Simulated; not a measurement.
Entries from a set of simulations; values are calculated unless marked as measured.

```cif
data_crte2
_symmetry_space_group_name_H-M 'P 1'
_symmetry_Int_Tables_number 1
_cell_length_a 3.4144
_cell_length_b 3.4144
_cell_length_c 31.0000
_cell_angle_alpha 90.000
_cell_angle_beta 90.000
_cell_angle_gamma 120.000
_cell_volume 312.99
loop_
_atom_site_label
_atom_site_type_symbol
_atom_site_fract_x
_atom_site_fract_y
_atom_site_fract_z
_atom_site_occupancy
Cr1 Cr 0.33333 0.66667 0.32258 1
Te2 Te 0.66667 0.33333 0.37736 1
Te3 Te 0.66667 0.33333 0.26780 1
_calc_subject 'Lattice dynamics of CrTe2 monolayer (2H)'
_calc_method 'DFT PBEsol, scalar-relativistic, plane waves, PAW; PAW set soft_1'
_calc_program 'unnamed code'
_calc_settings_of_one_run 'cutoff 420 eV, 12×12×1 k-mesh, 6×6×1 q-mesh, fixed occupations, PAW set soft 1'
_calc_cost '5 runs, 25 min in all on 8 threads of Arm Neoverse V1, shared host (the runs of this entry)'
_calc_notes 'Values taken over the cell’s volume include its vacuum. The program’s warnings: metallic iterate, phonon interpolation lacks quadrupole term and symmetry narrowed by fft grid. The phonon runs are without spin polarisation, although Cr often carries a moment. In a sheet or slab the interpolated bending branch near Γ is rough, since the rotational sum rule isn’t imposed. Spin-orbit coupling is left out, which can matter for the heavy elements here. The PAW files were made for PBE and serve the other functionals too. The starting cell was built on a prototype and not taken from a measurement. These are harmonic frequencies at zero temperature: anharmonic shifts, linewidths and thermal expansion are left out.'
_calc_space_group_after_relaxation_within_0p01_a 'P-6m2'
_calc_area_per_atom '3.37 Å²'
_calc_gap_on_the_k_mesh '0.588 eV'
_calc_highest_optical_mode_at_the_zone_centre_no_lo_to_term '346 cm⁻¹'
_calc_lowest_optical_zone_centre_mode '108 cm⁻¹'
_calc_largest_born_charge_third_of_the_trace '-2.86 e'
_calc_lowest_mode_on_the_q_mesh_acoustic_modes_at_gamma_apart '29.4 cm⁻¹'
_calc_highest_frequency_on_the_path_or_at_a_solved_wavevector '346 cm⁻¹'
_calc_zero_point_energy_per_atom '31.7 meV'
_calc_heat_capacity_at_300_k '23.3 J/(mol atoms K)'
_calc_vibrational_entropy_at_300_k '35.0 J/(mol atoms K)'
_calc_imaginary_modes_on_the_6x6x1_q_mesh 'none'
```

[Logs are printed without paths, hosts, clocks, repeated set-up lines and the standing remarks that a program may print on its own settings, such as how far it seeks lower states.]

[Hosts, paths, dates, database ids (printed as entryN), source tags and the programs' standing remarks are cut or masked in the printed files.]
